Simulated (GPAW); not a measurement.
**SrI2 (1T monolayer): sheet polarisability**

Wanted: the sheet polarisability of SrI2 (1T monolayer), with cost.

Calculated with GPAW 26.7.0; LDA and many-body steps on it, plane waves.

### Step 1. The structure

The cell holds 3 atoms: 1 Sr and 2 I. Its edges and angles: a = 4.621 Å, b = 4.621 Å, c = 14.900 Å, α = 90.0°, β = 90.0°, γ = 120.0°. Vacuum lies along c.

As a file:

```xyz
3
Lattice="4.6215 0.0000 0.0000 -2.3107 4.0023 0.0000 0.0000 0.0000 14.9000" Properties=species:S:1:pos:R:3
Sr    0.0000    0.0000    7.4500
I     0.0000    2.6682    9.2385
I     2.3107    1.3341    5.6615
```

The structure was relaxed with LDA. The runs that relaxed it are not among those shown. Spin-orbit coupling is left out unless a step names it.

### Step 2. Empty states on the mesh, 12×12×1 mesh, 366 bands

This step: GPAW 26.7.0; DFT, LDA, plane waves, PAW.

The sums over transitions need many empty states on a uniform mesh; this step solves for them.

run.py

```python
import json
import numpy as np
from gpaw.mpi import world
from gpaw import GPAW

calc = GPAW('gs.gpw').fixed_density(kpts={'size': (12, 12, 1), 'gamma': True},
    nbands=427,
    convergence={'bands': 366},
    txt='nscf.txt')
calc.write('full.gpw', mode='all')
res = {}
kpts = calc.get_ibz_k_points()
res['kpts'] = kpts
res['eigenvalues'] = [calc.get_eigenvalues(kpt=k) for k in range(len(kpts))]
res['n_electrons'] = calc.get_number_of_electrons()

if world.rank == 0:
    with open('result.json', 'w') as f:
        json.dump(res, f, default=lambda x: x.tolist())
```

On the command line:

```console
$ mpirun -n 8 gpaw python run.py
```

Numbers of over 12 decimals in the logs are rounded to 6 here.

The program printed:

```text
Diagonalizing LCAO Hamiltonian
Converting LCAO to pw mode
convergence criteria:
- Maximum integral of absolute [eigenst]ate change: 4e-08 eV^2 / valence electron
maximum number of iterations: 100

SCF iterations
|iter     |     time |      energy | eigst |  dens |
|iter:   1|  |             | +4.65 |       |
|iter:   2|  |             | +3.47 |       |
|iter:   3|  |             | +2.36 |       |
[...]
|iter:  16|  |             | -6.84 |       |
|iter:  17|  |             | -7.18 |       |
|iter:  18|  |             | -7.41c|       |
SCF steps: 18
  __  _  _
 | _ |_)|_||  |
 |__||  | ||/\| - 26.7.0

Input parameters:
  mode=PW(ecut=450.000000),
  convergence={'bands': 366},
  gpts=array([24, 24, 75]),
  kpts=MonkhorstPack(size=(12, 12, 1), gamma=True),
  maxiter=100,
  nbands=427,
  occupations=Occupations(name='fermi-dirac', width=0.001, fixmagmom=False),
  parallel={},
  xc=XC(name='LDA')
# Writing to full.gpw (mode='all')
  [... matrices ...]

timing:  # [seconds]
  Total: 6.551  # ━━━━━━━━━━━━━━━━━━━━━━━━━━━━━━━━━━━━━━━━━━━━━━━━━━━━━━━━━━━
```

The job ended after 4.8 min (8 MPI ranks of Intel Xeon 6975P-C (Granite Rapids), shared host; peak memory 3 GiB; 32 min of CPU time).

Numbers from this step:

```
gap                                                           : 3.989 eV
k of the valence top                                          : 0, 0, 0
k of the conduction bottom                                    : 0.5, 0.5, 0
least direct gap                                              : 4.464 eV
k points computed                                             : 19
lowest point of the top converged band, above the valence top : 68.5955 eV
```

On this mesh the gap is 3.989 eV.

### Step 3. RPA response

The response function is computed on a frequency grid, with local fields up to the given cutoff.

This step: linear response, RPA, on LDA, plane waves, PAW.

run.py

```python
import json
import numpy as np
from gpaw.mpi import world
from gpaw.response.df import DielectricFunction

df = DielectricFunction('full.gpw',
    ecut=50,
    nbands=366,
    eta=0.2,
    frequencies={'type': 'nonlinear', 'domega0': 0.05, 'omega2': 10.0},
    intraband=False,
    truncation='2D',
    txt='df.txt')
res = {'optical': {}, 'eels': []}
for d in 'x':
    y0, y = df.get_polarizability(direction=d, xc='RPA', filename=None)
    res['optical'][d] = [y0.real, y0.imag, y.real, y.imag]
res['w'] = df.get_frequencies()
for q_c in [[0.0833333333, 0, 0], [0.25, 0, 0], [0.5, 0, 0], [0.75, 0, 0], [1.25, 0, 0]]:
    res['eels'].append(df.get_eels_spectrum(q_c=q_c, xc='RPA', filename=None))

if world.rank == 0:
    with open('result.json', 'w') as f:
        json.dump(res, f, default=lambda x: x.tolist())
```

On the command line:

```console
$ mpirun -n 8 gpaw python run.py
```

The program printed:

```text
Using integrator: PointIntegrator
NonLinearFrequencyDescriptor(from 0.000 to 105.605 eV, 394 points)
Nonperiodic BCs:  [False False  True]
Using integrator: PointIntegrator
NonLinearFrequencyDescriptor(from 0.000 to 105.605 eV, 394 points)
Nonperiodic BCs:  [False False  True]

Calculating chi0 body with:
    Ground state adapter containing:
    Number of spins: 1
    Number of kpoints: 144
    Number of irreducible kpoints: 19
    Number of completely occupied states: 12
    Number of partially occupied states: 12
    Occupied states memory: 7.91015625 M / cpu

    Linear response parametrization:
    q_c: [0.0, 0.0, 0.0]
    Number of frequency points: 394
    Planewave cutoff: 50.0
    Number of bands: 366
    Number of planewaves: 227
    Broadening (eta): 0.2
    comm.size: 8
    kncomm.size: 8
    blockcomm.size: 1

    Memory estimate of potentially large arrays:
        chi0_wGG: 309.790436 M / cpu
Integrating chi0 body.

Symmetries of q_c:
    Direct symmetries (Uq -> q): 12
    Indirect symmetries (TUq -> q): 0
In total 12 allowed symmetries.

  [... matrices ...]
19 groups of equivalent kpoints. 86.805556% reduction.

Integral kind: spectral function

Calculating chi0 optical extensions with:
    Ground state adapter containing:
    Number of spins: 1
    Number of kpoints: 144
    Number of irreducible kpoints: 19
    Number of completely occupied states: 12
    Number of partially occupied states: 12
    Occupied states memory: 7.91015625 M / cpu

    Linear response parametrization:
    Number of frequency points: 394
    Planewave cutoff: 50.0
    Number of bands: 366
    Number of planewaves: 227
    Broadening (eta): 0.2
Integrating chi0 head and wings.

Symmetries of q_c:
    Direct symmetries (Uq -> q): 12
    Indirect symmetries (TUq -> q): 0
In total 12 allowed symmetries.

  [... matrices ...]
19 groups of equivalent kpoints. 86.805556% reduction.

Integral kind: spectral function wings

Calculating chi0 body with:
    Ground state adapter containing:
    Number of spins: 1
    Number of kpoints: 144
    Number of irreducible kpoints: 19
    Number of completely occupied states: 12
    Number of partially occupied states: 12
    Occupied states memory: 7.91015625 M / cpu

    Linear response parametrization:
    q_c: [0.0833333333, 0.0, 0.0]
    Number of frequency points: 394
    Planewave cutoff: 50.0
    Number of bands: 366
    Number of planewaves: 221
    Broadening (eta): 0.2
    comm.size: 8
    kncomm.size: 8
    blockcomm.size: 1

    Memory estimate of potentially large arrays:
        chi0_wGG: 293.630280 M / cpu
Integrating chi0 body.

Symmetries of q_c:
    Direct symmetries (Uq -> q): 2
    Indirect symmetries (TUq -> q): 0
In total 2 allowed symmetries.

  [... matrices ...]
78 groups of equivalent kpoints. 45.833333% reduction.

Integral kind: spectral function

[... 4 further calls ...]
```

Wall time 3.6 min (8 MPI ranks); peak memory 9 GiB; 25 min of CPU time.

Numbers from this step:

| Property | Result |
| --- | --- |
| static polarisability of the sheet (Å) | 1.363 |
| the same without local fields | 1.773 |

The static value is 1.36.

The Im polarisability of the sheet has structure finer than the step of the table below, so its rows give means over 1 eV, whole bins alone (the curve runs from 0 to 39.8 eV). Peaks (eV: height): xx, no local fields 4.8: 3.11, 6.8: 4.19, 22.2: 0.649; xx, local fields 4.8: 2.12, 6.8: 2.86.

RPA, broadening 0.2 eV. Table of Im polarisability of the sheet by photon energy; means over each step:

| photon energy (eV) | xx, no local fields (Å) | xx, local fields (Å) |
| --- | --- | --- |
| 1 | 0.0181 | 0.0127 |
| 2 | 0.0451 | 0.0313 |
| 3 | 0.111 | 0.0748 |
| 4 | 0.699 | 0.433 |
| 5 | 2.52 | 1.73 |
| 6 | 2.85 | 1.95 |
| 7 | 3.83 | 2.71 |
| 8 | 2.44 | 2.06 |
| 9 | 1.60 | 1.35 |
| 10 | 1.15 | 1.08 |
| 11 | 0.805 | 0.775 |
| 12 | 0.655 | 0.535 |
| 13 | 0.531 | 0.465 |
| 14 | 0.446 | 0.417 |
| 15 | 0.377 | 0.415 |
| 16 | 0.280 | 0.395 |
| 17 | 0.219 | 0.326 |
| 18 | 0.166 | 0.273 |
| 19 | 0.161 | 0.247 |
| 20 | 0.339 | 0.233 |
| 21 | 0.501 | 0.249 |
| 22 | 0.618 | 0.277 |
| 23 | 0.396 | 0.289 |
| 24 | 0.191 | 0.246 |
| 25 | 0.157 | 0.192 |
| 26 | 0.137 | 0.180 |
| 27 | 0.0971 | 0.168 |
| 28 | 0.0744 | 0.152 |
| 29 | 0.0648 | 0.129 |
| 30 | 0.0661 | 0.112 |
| 31 | 0.0557 | 0.113 |
| 32 | 0.0437 | 0.104 |
| 33 | 0.0357 | 0.0975 |
| 34 | 0.0316 | 0.0854 |
| 35 | 0.0264 | 0.0746 |
| 36 | 0.0249 | 0.0665 |
| 37 | 0.0233 | 0.0637 |
| 38 | 0.0196 | 0.0592 |
| 39 | 0.0168 | 0.0481 |

### Step 4. RPA response, local-field cutoff (12×12×1 mesh, 366 bands, screening to 15 eV, broadening 0.2 eV)

run.py, as its differences from that of step 3:

```diff
@@ -6,3 +6,3 @@
 df = DielectricFunction('full.gpw',
-    ecut=50,
+    ecut=15,
     nbands=366,
@@ -18,3 +18,3 @@
 res['w'] = df.get_frequencies()
-for q_c in [[0.0833333333, 0, 0], [0.25, 0, 0], [0.5, 0, 0], [0.75, 0, 0], [1.25, 0, 0]]:
+for q_c in [[0.5, 0, 0]]:
     res['eels'].append(df.get_eels_spectrum(q_c=q_c, xc='RPA', filename=None))
```

On the command line:

```console
$ mpirun -n 8 gpaw python run.py
```

The program printed:

```text
Using integrator: PointIntegrator
NonLinearFrequencyDescriptor(from 0.000 to 105.605 eV, 394 points)
Nonperiodic BCs:  [False False  True]
Using integrator: PointIntegrator
NonLinearFrequencyDescriptor(from 0.000 to 105.605 eV, 394 points)
Nonperiodic BCs:  [False False  True]

Calculating chi0 body with:
    Ground state adapter containing:
    Number of spins: 1
    Number of kpoints: 144
    Number of irreducible kpoints: 19
    Number of completely occupied states: 12
    Number of partially occupied states: 12
    Occupied states memory: 7.91015625 M / cpu

    Linear response parametrization:
    q_c: [0.0, 0.0, 0.0]
    Number of frequency points: 394
    Planewave cutoff: 15.0
    Number of bands: 366
    Number of planewaves: 39
    Broadening (eta): 0.2
    comm.size: 8
    kncomm.size: 8
    blockcomm.size: 1

    Memory estimate of potentially large arrays:
        chi0_wGG: 9.144196 M / cpu
Integrating chi0 body.

Symmetries of q_c:
    Direct symmetries (Uq -> q): 12
    Indirect symmetries (TUq -> q): 0
In total 12 allowed symmetries.

  [... matrices ...]
19 groups of equivalent kpoints. 86.805556% reduction.

Integral kind: spectral function

Calculating chi0 optical extensions with:
    Ground state adapter containing:
    Number of spins: 1
    Number of kpoints: 144
    Number of irreducible kpoints: 19
    Number of completely occupied states: 12
    Number of partially occupied states: 12
    Occupied states memory: 7.91015625 M / cpu

    Linear response parametrization:
    Number of frequency points: 394
    Planewave cutoff: 15.0
    Number of bands: 366
    Number of planewaves: 39
    Broadening (eta): 0.2
Integrating chi0 head and wings.

Symmetries of q_c:
    Direct symmetries (Uq -> q): 12
    Indirect symmetries (TUq -> q): 0
In total 12 allowed symmetries.

  [... matrices ...]
19 groups of equivalent kpoints. 86.805556% reduction.

Integral kind: spectral function wings

Calculating chi0 body with:
    Ground state adapter containing:
    Number of spins: 1
    Number of kpoints: 144
    Number of irreducible kpoints: 19
    Number of completely occupied states: 12
    Number of partially occupied states: 12
    Occupied states memory: 7.91015625 M / cpu

    Linear response parametrization:
    q_c: [0.5, 0.0, 0.0]
    Number of frequency points: 394
    Planewave cutoff: 15.0
    Number of bands: 366
    Number of planewaves: 32
    Broadening (eta): 0.2
    comm.size: 8
    kncomm.size: 8
    blockcomm.size: 1

    Memory estimate of potentially large arrays:
        chi0_wGG: 6.15625 M / cpu
Integrating chi0 body.

Symmetries of q_c:
    Direct symmetries (Uq -> q): 4
    Indirect symmetries (TUq -> q): 0
In total 4 allowed symmetries.

  [... matrices ...]
43 groups of equivalent kpoints. 70.138889% reduction.

Integral kind: spectral function
```

It took 46 s on 8 MPI ranks; peak memory 4.2 GiB; 6.1 min of CPU time.

This step gave:

```yaml
static_polarisability_of_the_sheet_a: 1.446
the_same_without_local_fields: 1.773
```

The static value is 1.45.

The Im polarisability of the sheet has structure finer than the step of the table below, so its rows give means over 1 eV, whole bins alone (the curve runs from 0 to 39.8 eV). Peaks (eV: height): xx, no local fields 4.8: 3.11, 6.8: 4.19, 22.2: 0.649; xx, local fields 4.8: 2.31, 6.8: 2.98.

RPA, broadening 0.2 eV. The Im polarisability of the sheet by photon energy; means over each step:

| photon energy (eV) | xx, no local fields (Å) | xx, local fields (Å) |
| --- | --- | --- |
| 1 | 0.0181 | 0.0136 |
| 2 | 0.0451 | 0.0337 |
| 3 | 0.111 | 0.0812 |
| 4 | 0.699 | 0.492 |
| 5 | 2.52 | 1.85 |
| 6 | 2.85 | 2.08 |
| 7 | 3.83 | 2.83 |
| 8 | 2.44 | 2.09 |
| 9 | 1.60 | 1.37 |
| 10 | 1.15 | 1.12 |
| 11 | 0.805 | 0.811 |
| 12 | 0.655 | 0.598 |
| 13 | 0.531 | 0.528 |
| 14 | 0.446 | 0.486 |
| 15 | 0.377 | 0.492 |
| 16 | 0.280 | 0.449 |
| 17 | 0.219 | 0.376 |
| 18 | 0.166 | 0.327 |
| 19 | 0.161 | 0.314 |
| 20 | 0.339 | 0.319 |
| 21 | 0.501 | 0.344 |
| 22 | 0.618 | 0.343 |
| 23 | 0.396 | 0.333 |
| 24 | 0.191 | 0.258 |
| 25 | 0.157 | 0.195 |
| 26 | 0.137 | 0.187 |
| 27 | 0.0971 | 0.156 |
| 28 | 0.0744 | 0.131 |
| 29 | 0.0648 | 0.105 |
| 30 | 0.0661 | 0.0989 |
| 31 | 0.0557 | 0.0966 |
| 32 | 0.0437 | 0.0832 |
| 33 | 0.0357 | 0.0709 |
| 34 | 0.0316 | 0.0601 |
| 35 | 0.0264 | 0.0490 |
| 36 | 0.0249 | 0.0437 |
| 37 | 0.0233 | 0.0402 |
| 38 | 0.0196 | 0.0341 |
| 39 | 0.0168 | 0.0273 |

[end of part 1 of 2]

[Paths, hosts, dates, memory and timing lines, banners, echoed tables and standing remarks are left out of the program output.]

[Logs are printed without paths, hosts, clocks, repeated set-up lines and the standing remarks that a program may print on its own settings, such as how far it seeks lower states.]

[Runs of the session that timed out or met a known fault of the program may be left out.]

[Hosts, paths, dates, database ids (printed as entryN), source tags and the programs' standing remarks are cut or masked in the printed files.]
